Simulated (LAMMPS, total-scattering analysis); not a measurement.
# Bridging oxygens and Qⁿ classes in the glass 70 SiO₂ – 9 CoO – 20 Na₂O

## What is wanted

Viscosity, sodium transport and resistance to water all depend on how far the silicate network of this glass is broken up. This memo finds from the composition the share of oxygens that join two SiO₄ tetrahedra, the mean number of such bridges on a tetrahedron, and the spread over Qⁿ classes, where n is the number of bridges. A simulated melt-quench then tests the counting.

## The model

Silicon is taken as the only network former, with four oxygen neighbours. T formers then have 4T bonds to oxygen. A bridging oxygen (BO) uses two of these bonds and a non-bridging oxygen (NBO) uses one. If every oxygen is of one kind or the other,

N_BO + N_NBO = N_O

2N_BO + N_NBO = 4T

Eliminating N_BO gives

N_NBO = 2N_O − 4T

n̄ = 4 − N_NBO/T

This fixes the mean but not the spread, which needs a further assumption. Two simple ones are worked below: corners that bridge independently of each other, and non-bridging oxygens that avoid sharing a tetrahedron.

| quantity | symbol | value | unit | origin |
| --- | --- | --- | --- | --- |
| atoms of Si in the cell | N_Si | 218 | – | from the composition of the simulated cell |
| atoms of O in the cell | N_O | 528 | – | from the composition of the simulated cell |
| share of free oxygens | f_0 | 0.60 | % | computed [1] |
| share of oxygens with three formers | f_3 | 0 | % | computed [1] |

[1] Computed: LAMMPS, classical molecular dynamics, Morse and Coulomb pair potential with partial charges (Pedone and co-workers, 2006).

The nominal composition adds up to 99 because of rounding, so the atom counts of the simulated cell are used.

## Oxygens and mean connectivity

With T = N_Si = 218,

N_NBO = 2 × 528 − 4 × 218 = 184

f_NBO = 100 × 184/528 = 34.8 %

The other 344 oxygens bridge. Per tetrahedron,

N_NBO/T = 184/218 = 0.844

n̄ = 4 − 0.844 = 3.16

## Spread over the classes

If each corner bridges independently, its probability of doing so is

p = n̄/4 = 3.16/4 = 0.790

and all four corners bridge in a share

Q⁴(random) = 100 × p⁴ = 100 × 0.790⁴ = 39.0 %

If the non-bridging oxygens avoid each other, only Q³ and Q⁴ occur, and the mean fixes their shares:

Q⁴(two-class) = 100 × (3.16 − 3) = 16.0 %

The rest, about 84 %, are Q³.

## Rigidity

An atom with r ≥ 2 network bonds has r/2 stretching and 2r − 3 angular constraints. That makes 7 for silicon and 2 for a bridging oxygen. A non-bridging oxygen has no angle to fix and keeps only ½. Averaged over silicon and oxygen,

n_c = (7 × 218 + 2 × 344 + 184/2)/(218 + 528) = (2214 + 92)/746 = 3.09

The rigidity threshold is 3, but this narrow excess does not settle on which side the glass lies. The Si–O–Si angle is soft, and dropping its constraint at every bridging oxygen would lower n_c by nearly 0.5. The sodium and cobalt ions are left out; including them would change both the number of constraints and the number of atoms over which it is averaged.

## The simulated glass

The reference is classical molecular dynamics with a fitted pair potential, not an electronic-structure calculation or a measurement. Its bonds are counted within distance cutoffs.

Oxygens by number of formers bound, simulated glass (computed: LAMMPS, classical molecular dynamics, Morse and Coulomb pair potential with partial charges (Pedone and co-workers, 2006)):

| formers bound | share (%) |
| --- | --- |
| 0 | 0.600 |
| 1 | 33.7 |
| 2 | 65.7 |
| 3 or more | 0 |

A few oxygens are bound to no silicon at all. With N₀ such free oxygens and N₃ oxygens bound to three formers, the same bond count reads

N₁ + 2N₀ − N₃ = 2N_O − 4T

so the expected share of oxygens with one former becomes

f₁′ = f_NBO − 2f₀ + f₃ = 34.8 − 2 × 0.60 + 0 = 33.6 %

Qⁿ classes over all tetrahedra, simulated glass (computed: LAMMPS, classical molecular dynamics, Morse and Coulomb pair potential with partial charges (Pedone and co-workers, 2006)):

| n | share (%) |
| --- | --- |
| 0 | 0 |
| 1 | 2.80 |
| 2 | 12.8 |
| 3 | 47.7 |
| 4 | 36.7 |

| quantity | model | reference value | unit | model less reference |
| --- | --- | --- | --- | --- |
| share of non-bridging oxygens | 34.8 | 33.7 (a) | % | +1.1 |
| the same with free oxygens and triclusters counted | 33.6 | 33.7 (a) | % | −0.10 |
| mean number of bridges | 3.16 | 3.18 (a) | – | −0.020 |
| share of Q4, random model | 39.0 | 36.7 (a) | % | +2.3 |
| share of Q4, two-class model | 16.0 | 36.7 (a) | % | −20.7 |

(a) Full calculation, as in [1].

The free oxygens account for the miss in the non-bridging share; what is left is rounding. They also explain the slightly higher simulated n̄, since each one replaces two non-bridging oxygens and leaves one more bridging. This agreement is largely bookkeeping: once all oxygen types are counted, the balance must close if silicon has four neighbours on average. It confirms that coordination and says little else about the potential.

The Q⁴ share is a real test of the spread. For independent tetrahedra, one cell of this size has a sampling scatter of roughly √(0.4 × 0.6/218), or 3 percentage points. The fixed total number of bridges reduces it to about 2 points. The random model's miss of 2.3 points is of this order and counts as agreement.

The two-class model fails by far more. The definition of the mean shows why:

Q⁴ = (n̄ − 3) + Q² + 2Q¹ + 3Q⁰

with the shares written as fractions. The simulated Q² adds 12.8 points, Q¹ adds twice its 2.80, or about 5.6, and the higher simulated mean about 2. Together they make up the miss within rounding.

## The answer and its doubt

About 65 % of the oxygens bridge, and a tetrahedron has about 3.2 bridges. Within the model these figures are good to about one percentage point and a few hundredths of a bridge.

The larger doubt is the role of cobalt. Co²⁺ often sits in tetrahedral sites in alkali silicate glasses, and in the simulated glass about nine in ten cobalt ions have four oxygen neighbours. Here an Si–O–Co link counts as non-bridging. Each cobalt counted instead as a four-coordinated former would lower N_NBO by 4. Doing so for all of them, about 29 in the cell, would bring it from 184 to roughly 70. The figures above therefore describe the silicon–oxygen network alone.

For Q⁴, 16 % is the floor at this mean, as the last formula shows. The random value of 39 % suits a very fast quench but is not a strict upper bound. A slowly cooled glass should lie below the simulated share.

## What would do better

Several larger cells, quenched at different rates, would reduce the scatter and show the trend with cooling. The cobalt coordination should be measured by X-ray absorption. Silicon NMR is the usual probe of Qⁿ, but paramagnetic cobalt broadens its lines. A glass with zinc in place of cobalt would be a useful, though not identical, stand-in.

## What the result says of this glass

Composition sets how many bridges are broken; thermal history helps decide where. The exchange

2 Q³ ⇌ Q² + Q⁴

keeps the number of bridges unchanged, and heat drives it to the right, towards disorder. A simulated quench is too fast for the network to reverse this on cooling, which is why the random model does well. Slower cooling favours Q³, while the strong field of Co²⁺, compared with Na⁺, should favour the right-hand side.

The simulated glass may already show some avoidance. The random law gives Q³/Q⁴ = 4(1 − p)/p, close to 1 here, whereas the simulation has about 11 points more Q³ than Q⁴. The scatter of that difference is about 5 or 6 points, so one cell gives a hint of ordering, not proof.

Measured cost of a run of the study that this comes from (LAMMPS, dynamics of 20874 steps in all, Na126Co29Si218O528, 901 atoms): 86 s on 1 thread of AMD EPYC 9R45 (Zen 5), shared host.
